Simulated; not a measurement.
## ZrSeS monolayer, Janus: energy less the reference against strain, fitted and tested on a withheld row

System: ZrSeS monolayer, Janus, 1 Zr, 1 S and 1 Se in the cell. From the study “ZrSeS monolayer, Janus under biaxial strain in the plane of the sheet”.

Method: DFT PBEsol, scalar-relativistic, plane waves, PAW; PAW set soft_1. Settings shared by all rows: cutoff 420 eV. The starting cell was built on a prototype and not taken from a measurement. The PAW files were made for PBE; the program adapts parts of them to the functional of the run, but their partial waves stay those of PBE, an approximation that was not tested in this session. Only the zone centre was solved, so an instability at another wavevector cannot show here.

Energies are extrapolated to zero smearing, and E0 is that at rest; the cell is clamped and the atoms are relaxed.

The table, with one value held back:

| strain (%) | energy less the reference (meV/atom) |
| --- | --- |
| -3 | 20.53 |
| -2 | 8.93 |
| -1 | 2.18 |
| 0 | 0.00 |
| 1 | 2.09 |
| 2 | ? |
| 3 | 18.05 |
| 4 | 31.42 |
| 5 | 48.05 |

What energy less the reference should the row at strain = 2 % hold? Fit a suitable law to the other rows.

**Law.** Counted from rest, the energy starts with the square of the strain, and a cubic term holds the first anharmonic part. In symbols, E = c2 x² + c3 x³, x in %, with energy less the reference in meV/atom.

**Fit.** Least squares on 7 rows gives c2 = 2.1446 and c3 = -0.04474.

| strain (%) | computed | fit | computed − fit |
| --- | --- | --- | --- |
| -3 | 20.53 | 20.509 | 0.021 |
| -2 | 8.93 | 8.936 | -0.006 |
| -1 | 2.18 | 2.189 | -0.009 |
| 1 | 2.09 | 2.100 | -0.010 |
| 3 | 18.05 | 18.093 | -0.043 |
| 4 | 31.42 | 31.450 | -0.030 |
| 5 | 48.05 | 48.023 | 0.027 |

The cubic term is negative, so stretching costs less than compression of the same size.

**Prediction.** At strain = 2 % the law predicts 8.220 meV/atom. The computed value is 8.20 meV/atom, 0.020 below the prediction. The row lies between fitted rows, so this is an interpolation. The miss is about equal to the rms residual of the fit, 0.025.

Measured cost of this study's runs, whether or not they are used above (PBEsol, ZrSeS, 3 atoms, cutoff 420 eV), all on 4 threads of Arm Neoverse V1, shared host:

| run | k-mesh | runs | wall time |
| --- | --- | --- | --- |
| cell relaxation | 6×6×1 | 1 | 12 s |
| cell relaxation | 9×9×1 | 1 | 21 s |
| cell relaxation | 12×12×1 | 2 | 12 to 26 s each |
| DFPT phonons | 12×12×1 | 9 | 65 to 90 s each |
| relaxation of atoms | 12×12×1 | 8 | 19 to 24 s each |

[Hosts, paths, dates, database ids (printed as entryN), source tags and the programs' standing remarks are cut or masked in the printed files.]
